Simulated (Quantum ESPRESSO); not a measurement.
# Moments of KPtO3 from a parallel start

Wanted: the size of the moments of KPtO3 in the parallel state.

Calculated with Quantum ESPRESSO 7.5; LDA with U = 1.5 eV on Pt d (ortho-atomic projectors); plane waves with GBRV 1.5 LDA potentials, no spin-orbit coupling.

### Step 1. Set-up

The structure is cubic, space group Pm-3m (No. 221). Conventional cell: a = 4.046 Å, b = 4.046 Å, c = 4.046 Å, α = 90.00°, β = 90.00°, γ = 90.00°. Nearest to K lie 12 O at 2.86 Å. Pt has 6 O at 2.02 Å nearest. O has 2 Pt at 2.02 Å and 4 K at 2.86 Å nearest. Farther neighbours and most contacts between anions are not listed.

Coordinates:

```cif
data_structure
_symmetry_space_group_name_H-M 'Pm-3m'
_symmetry_Int_Tables_number 221
_cell_length_a 4.0464
_cell_length_b 4.0464
_cell_length_c 4.0464
_cell_angle_alpha 90.000
_cell_angle_beta 90.000
_cell_angle_gamma 90.000
_cell_volume 66.25
loop_
_atom_site_label
_atom_site_type_symbol
_atom_site_symmetry_multiplicity
_atom_site_Wyckoff_symbol
_atom_site_fract_x
_atom_site_fract_y
_atom_site_fract_z
_atom_site_occupancy
K1 K 1 b 0.50000 0.50000 0.50000 1
Pt1 Pt 1 a 0.00000 0.00000 0.00000 1
O1 O 3 d 0.00000 0.50000 0.00000 1
```

The cell comes from Materials Project 2023-11-01, a database of computed structures, and need not be the stable phase.

### Step 2. Start 1: ferro +

The signs are those of the starting moments on the seeded atoms, the atoms that are given a moment.

The input, pw.in:

```
&CONTROL
  calculation = 'scf'
  prefix = 'pwscf'
  outdir = './tmp'
  pseudo_dir = './pseudo'
  disk_io = 'nowf'
/
&SYSTEM
  ibrav = 0
  nat = 5
  ntyp = 3
  ecutwfc = 40
  ecutrho = 280
  nbnd = 31
  occupations = 'smearing'
  smearing = 'fd'
  degauss = 0.00999582
  nspin = 2
  starting_magnetization(1) = 0
  starting_magnetization(2) = 0.0625
  starting_magnetization(3) = 0
/
&ELECTRONS
  conv_thr = 1d-08
  electron_maxstep = 150
  mixing_beta = 0.3
/
ATOMIC_SPECIES
K      39.0983 k_lda_v1.4.uspp.F.UPF
Pt    195.0840 pt_lda_v1.4.uspp.F.UPF
O      15.9990 o_lda_v1.2.uspp.F.UPF
CELL_PARAMETERS angstrom
   4.0464110000    0.0000000000    0.0000000000
   0.0000000000    4.0464110000    0.0000000000
   0.0000000000    0.0000000000    4.0464110000
ATOMIC_POSITIONS crystal
K       0.5000000000    0.5000000000    0.5000000000
Pt      0.0000000000    0.0000000000    0.0000000000
O       0.0000000000    0.5000000000    0.0000000000
O       0.5000000000    0.0000000000    0.0000000000
O       0.0000000000    0.0000000000    0.5000000000
K_POINTS automatic
6 6 6 0 0 0
HUBBARD {ortho-atomic}
U Pt-5d 1.5000
```

On the command line:

```
> OMP_NUM_THREADS=1 mpirun -n 2 pw.x -nk 2 -in pw.in > pw.out
```

Output:

```text
Program PWSCF v.7.5 starts

     Message from routine setup:
     using ibrav=0 with symmetry is DISCOURAGED, use correct ibrav instead

     K-points division:     npool     =       2
     Subspace diagonalization in iterative solution of the eigenvalue problem:

     G-vector sticks info
     --------------------
     sticks:   dense  smooth     PW     G-vecs:    dense   smooth      PW
     Sum        1305     749    233                35513    15275    2601

     Using Slab Decomposition

     bravais-lattice index     =            0
     lattice parameter (alat)  =       7.6466  a.u.
     unit-cell volume          =     447.1020 (a.u.)^3
     number of atoms/cell      =            5
     number of atomic types    =            3
     number of electrons       =        43.00
     number of Kohn-Sham states=           31
     kinetic-energy cutoff     =      40.0000  Ry
     charge density cutoff     =     280.0000  Ry
     scf convergence threshold =      1.0E-08
     mixing beta               =       0.3000
     number of iterations used =            8  plain     mixing
     Exchange-correlation= SLA  PZ   NOGX NOGC
                           (   1   1   0   0   0   0   0)
     Hubbard projectors: ortho-atomic
     Hubbard parameters of DFT+U (Dudarev formulation) in eV:
     U(Pt-5d) =  1.5000

     Internal variables: lda_plus_u =T, lda_plus_u_kind = 0

     Internal variables: orbital_resolved =F, hub_pot_fix =F, apply_U = F

     celldm(1)=   7.646609  celldm(2)=   0.000000  celldm(3)=   0.000000
     celldm(4)=   0.000000  celldm(5)=   0.000000  celldm(6)=   0.000000

     crystal axes: (cart. coord. in units of alat)
               a(1) = (   1.000000   0.000000   0.000000 )
               a(2) = (   0.000000   1.000000   0.000000 )
               a(3) = (   0.000000   0.000000   1.000000 )

     reciprocal axes: (cart. coord. in units 2 pi/alat)
               b(1) = (  1.000000  0.000000  0.000000 )
               b(2) = (  0.000000  1.000000  0.000000 )
               b(3) = (  0.000000  0.000000  1.000000 )

     PseudoPot. # 1 for K  read from file:
     k_lda_v1.4.uspp.F.UPF
     Pseudo is Ultrasoft + core correction, Zval =  9.0
     Generated by new atomic code, or converted to UPF format
     Using radial grid of  841 points,  6 beta functions with:
                l(1) =   0
                l(2) =   0
                l(3) =   1
                l(4) =   1
                l(5) =   2
                l(6) =   2
     Q(r) pseudized with  6 coefficients,  rinner =    1.500   1.500   1.500
                                                       1.500   1.500

     PseudoPot. # 2 for Pt read from file:
     pt_lda_v1.4.uspp.F.UPF
     Pseudo is Ultrasoft + core correction, Zval = 16.0
     Generated by new atomic code, or converted to UPF format
     Using radial grid of  985 points,  6 beta functions with:
                l(1) =   0
                l(2) =   0
                l(3) =   1
                l(4) =   1
                l(5) =   2
                l(6) =   2
     Q(r) pseudized with  8 coefficients,  rinner =    1.300   1.300   1.300
                                                       1.300   1.300

     PseudoPot. # 3 for O  read from file:
     o_lda_v1.2.uspp.F.UPF
     Pseudo is Ultrasoft + core correction, Zval =  6.0
     Generated by new atomic code, or converted to UPF format
     Using radial grid of  737 points,  5 beta functions with:
                l(1) =   0
                l(2) =   0
                l(3) =   1
                l(4) =   1
                l(5) =   2
     Q(r) pseudized with  8 coefficients,  rinner =    0.900   0.900   0.900
                                                       0.900   0.900

     atomic species   valence    mass     pseudopotential
     K                 9.00    39.09830     K ( 1.00)
     Pt               16.00   195.08400     Pt( 1.00)
     O                 6.00    15.99900     O ( 1.00)

     Starting magnetic structure
     atomic species   magnetization
     K               0.000
     Pt              0.062
     O               0.000

     48 Sym. Ops., with inversion, found

   Cartesian axes

     site n.     atom                  positions (alat units)
         1        K      tau(   1) = (   0.5000000   0.5000000   0.5000000  )
         2        Pt     tau(   2) = (   0.0000000   0.0000000   0.0000000  )
         3        O      tau(   3) = (   0.0000000   0.5000000   0.0000000  )
         4        O      tau(   4) = (   0.5000000   0.0000000   0.0000000  )
         5        O      tau(   5) = (   0.0000000   0.0000000   0.5000000  )

     number of k points=    20  Fermi-Dirac smearing, width (Ry)=  0.0100
                       cart. coord. in units 2pi/alat
        k(    1) = (   0.0000000   0.0000000   0.0000000), wk =   0.0046296
        k(    2) = (   0.0000000   0.0000000   0.1666667), wk =   0.0277778
        k(    3) = (   0.0000000   0.0000000   0.3333333), wk =   0.0277778
        k(    4) = (   0.0000000   0.0000000  -0.5000000), wk =   0.0138889
        k(    5) = (   0.0000000   0.1666667   0.1666667), wk =   0.0555556
        [... 15 further k-points ...]

     Dense  grid:    35513 G-vectors     FFT dimensions: (  45,  45,  45)

     Smooth grid:    15275 G-vectors     FFT dimensions: (  32,  32,  32)

     Check: negative core charge=   -0.000002
     Generating pointlists ...
     new r_m :   0.2917 (alat units)  2.2304 (a.u.) for type    1
     new r_m :   0.2063 (alat units)  1.5771 (a.u.) for type    2
     new r_m :   0.2063 (alat units)  1.5771 (a.u.) for type    3

     Initial potential from superposition of free atoms

     starting charge      41.9972, renormalised to      43.0000

     negative rho (up, down):  9.642E-02 8.502E-02

     STARTING HUBBARD OCCUPATIONS:

     =================== HUBBARD OCCUPATIONS ===================
     ------------------------ ATOM    2 ------------------------
     Tr[ns(  2)] (up, down, total) =   5.00000  4.50000  9.50000
     Atomic magnetic moment for atom   2 =   0.50000
     [... lines left out ...]
     Number of occupied Hubbard levels =    9.5000

     Atomic wfc used for Hubbard projectors are orthogonalized

     Starting wfcs are   32 randomized atomic wfcs

     Self-consistent Calculation

     iteration #  1     ecut=    40.00 Ry     beta= 0.30
     Davidson diagonalization with overlap
     ethr =  1.00E-02,  avg # of iterations =  6.7

     =================== HUBBARD OCCUPATIONS ===================
     ------------------------ ATOM    2 ------------------------
     Tr[ns(  2)] (up, down, total) =   3.29218  2.75175  6.04393
     Atomic magnetic moment for atom   2 =   0.54043
     [... lines left out ...]
     Number of occupied Hubbard levels =    6.0439

     negative rho (up, down):  9.030E-02 8.135E-02

     total energy              =    -363.45262642 Ry
     estimated scf accuracy    <       4.66600069 Ry

     total magnetization       =     0.61 Bohr mag/cell
     absolute magnetization    =     0.63 Bohr mag/cell

     iteration #  2     ecut=    40.00 Ry     beta= 0.30
     Davidson diagonalization with overlap
     ethr =  1.00E-02,  avg # of iterations =  2.0

     negative rho (up, down):  8.954E-02 8.215E-02

     total energy              =    -364.26668377 Ry
     estimated scf accuracy    <       0.40404388 Ry

     total magnetization       =     0.62 Bohr mag/cell
     absolute magnetization    =     0.63 Bohr mag/cell

     iteration #  3     ecut=    40.00 Ry     beta= 0.30
     Davidson diagonalization with overlap
     ethr =  9.40E-04,  avg # of iterations =  2.8

     negative rho (up, down):  8.673E-02 8.210E-02

     total energy              =    -364.30638845 Ry
     estimated scf accuracy    <       0.07808425 Ry

     total magnetization       =     0.77 Bohr mag/cell
     absolute magnetization    =     0.78 Bohr mag/cell

     [... further iterations left out ...]

     iteration # 16     ecut=    40.00 Ry     beta= 0.30
     Davidson diagonalization with overlap
     ethr =  5.44E-10,  avg # of iterations =  2.0

     negative rho (up, down):  8.643E-02 8.270E-02

     total energy              =    -364.34127888 Ry
     estimated scf accuracy    <       0.00000001 Ry

     total magnetization       =     1.16 Bohr mag/cell
     absolute magnetization    =     1.17 Bohr mag/cell

     iteration # 17     ecut=    40.00 Ry     beta= 0.30
     Davidson diagonalization with overlap
     ethr =  3.29E-11,  avg # of iterations =  5.2

     negative rho (up, down):  8.638E-02 8.274E-02

     total energy              =    -364.34127536 Ry
     estimated scf accuracy    <       0.00000001 Ry

     total magnetization       =     1.17 Bohr mag/cell
     absolute magnetization    =     1.19 Bohr mag/cell

     iteration # 18     ecut=    40.00 Ry     beta= 0.30
     Davidson diagonalization with overlap
     ethr =  2.78E-11,  avg # of iterations =  6.1

     negative rho (up, down):  8.641E-02 8.271E-02

     total energy              =    -364.34127775 Ry
     estimated scf accuracy    <       0.00000005 Ry

     total magnetization       =     1.15 Bohr mag/cell
     absolute magnetization    =     1.16 Bohr mag/cell

     iteration # 19     ecut=    40.00 Ry     beta= 0.30
     Davidson diagonalization with overlap
     ethr =  2.78E-11,  avg # of iterations =  5.5

     negative rho (up, down):  8.641E-02 8.271E-02

     Magnetic moment per site  (integrated on atomic sphere of radius R)
     atom   1 (R=0.292)  charge=  7.6647  magn=  0.0058
     atom   2 (R=0.206)  charge= 10.8651  magn=  0.3657
     atom   3 (R=0.206)  charge=  5.4123  magn=  0.2076
     atom   4 (R=0.206)  charge=  5.4123  magn=  0.2076
     atom   5 (R=0.206)  charge=  5.4123  magn=  0.2076

     End of self-consistent calculation

     =================== HUBBARD OCCUPATIONS ===================
     ------------------------ ATOM    2 ------------------------
     Tr[ns(  2)] (up, down, total) =   4.14788  3.76202  7.90990
     Atomic magnetic moment for atom   2 =   0.38586
     [... lines left out ...]
     Number of occupied Hubbard levels =    7.9099

     [... lines left out ...]
     the Fermi energy is     8.0868 ev

!    total energy              =    -364.34127992 Ry
     estimated scf accuracy    <          3.0E-10 Ry
     smearing contrib. (-TS)   =      -0.02187285 Ry
     internal energy E=F+TS    =    -364.31940707 Ry

     The total energy is F=E-TS. E is the sum of the following terms:
     one-electron contribution =    -114.52552162 Ry
     hartree contribution      =      80.58962455 Ry
     xc contribution           =     -86.77554654 Ry
     ewald contribution        =    -243.68627654 Ry
     Hubbard energy            =       0.07831307 Ry

     total magnetization       =     1.17 Bohr mag/cell
     absolute magnetization    =     1.18 Bohr mag/cell

     convergence has been achieved in  19 iterations

=------------------------------------------------------------------------------=
   JOB DONE.
=------------------------------------------------------------------------------=
```

Elapsed: 23 s, on 2 MPI ranks of AMD EPYC 9R45, shared host; peak memory 0.36 GiB; 45 s of CPU time.

Spin moment in the atom's sphere by atom:

```csv
atom,spin moment in the atom's sphere (μB)
K1,0.006
Pt2,0.366
O3,0.208
O4,0.208
O5,0.208
```

Read from the output:

- smearing term TS: 0.2976 eV
- magnetization: 1.167 μB
- absolute magnetization: 1.179 μB
- final state: ferromagnetic

Spin density in the ac plane at fractional y = 0.000, with atoms of Pt and O within 0.2 Å of it.

Ten even steps from '_' (-0.08 e/Å³) to '@' (0.34 e/Å³), each cell a mean:
```
..++--::..::##@@--..::--++--
==++--::..::++++--....--++++
::--::....::::::::....::----
::::........::::..........::
............................
::--::::..............::----
@@##--::............::::++@@
##**--::............::::++##
::::::................::::::
............................
::::::......::::::......::::
----::::..::----::....::----
==**--::..::**##--..::--++++
__==--::..::##@@::..::::==..
```
Columns run along a (4.0 Å), rows up along c (4.0 Å). Atoms in or near the plane, at fractional coordinates: Pt at (0.00, 0.00), O at (0.50, 0.00), O at (0.00, 0.50).

Valence density in the ac plane at fractional y = 0.000, with atoms of Pt and O within 0.2 Å of it. It is the smooth field of the valence electrons, not physical close to the nuclei.

Ten even steps from '_' (-3.47 × 1e0 e/Å³) to '@' (6.78 × 1e0 e/Å³), each cell a mean:
```
--@@**====++%%@@**====++@@**
@@%%++==--==****++==--==##@@
++====------====--------==++
====----------------------==
====--------------------====
##++==------------------++**
@@##==----------------==**@@
@@##==----------------==**%%
**++==------------------==++
====----------------------==
====--------------------====
**++==----========----==++**
@@@@++====++####++======%%@@
__@@**====**@@@@##====++@@--
```
Columns run along a (4.0 Å), rows up along c (4.0 Å). Atoms in or near the plane, at fractional coordinates: Pt at (0.00, 0.00), O at (0.50, 0.00), O at (0.00, 0.50).

(Continued in part 2 of 2.)

[Logs and program files are shortened in this print: banners, set-up blocks, solver, clock and traceback lines can be left out without a mark of their own.]

[Logs are printed without paths, hosts, clocks, repeated set-up lines and the standing remarks that a program may print on its own settings, such as how far it seeks lower states.]

[Hosts, paths, dates, database ids (printed as entryN), source tags and the programs' standing remarks are cut or masked in the printed files.]

[Where a cell is said to come from a database of computed structures, the database is the Materials Project.]
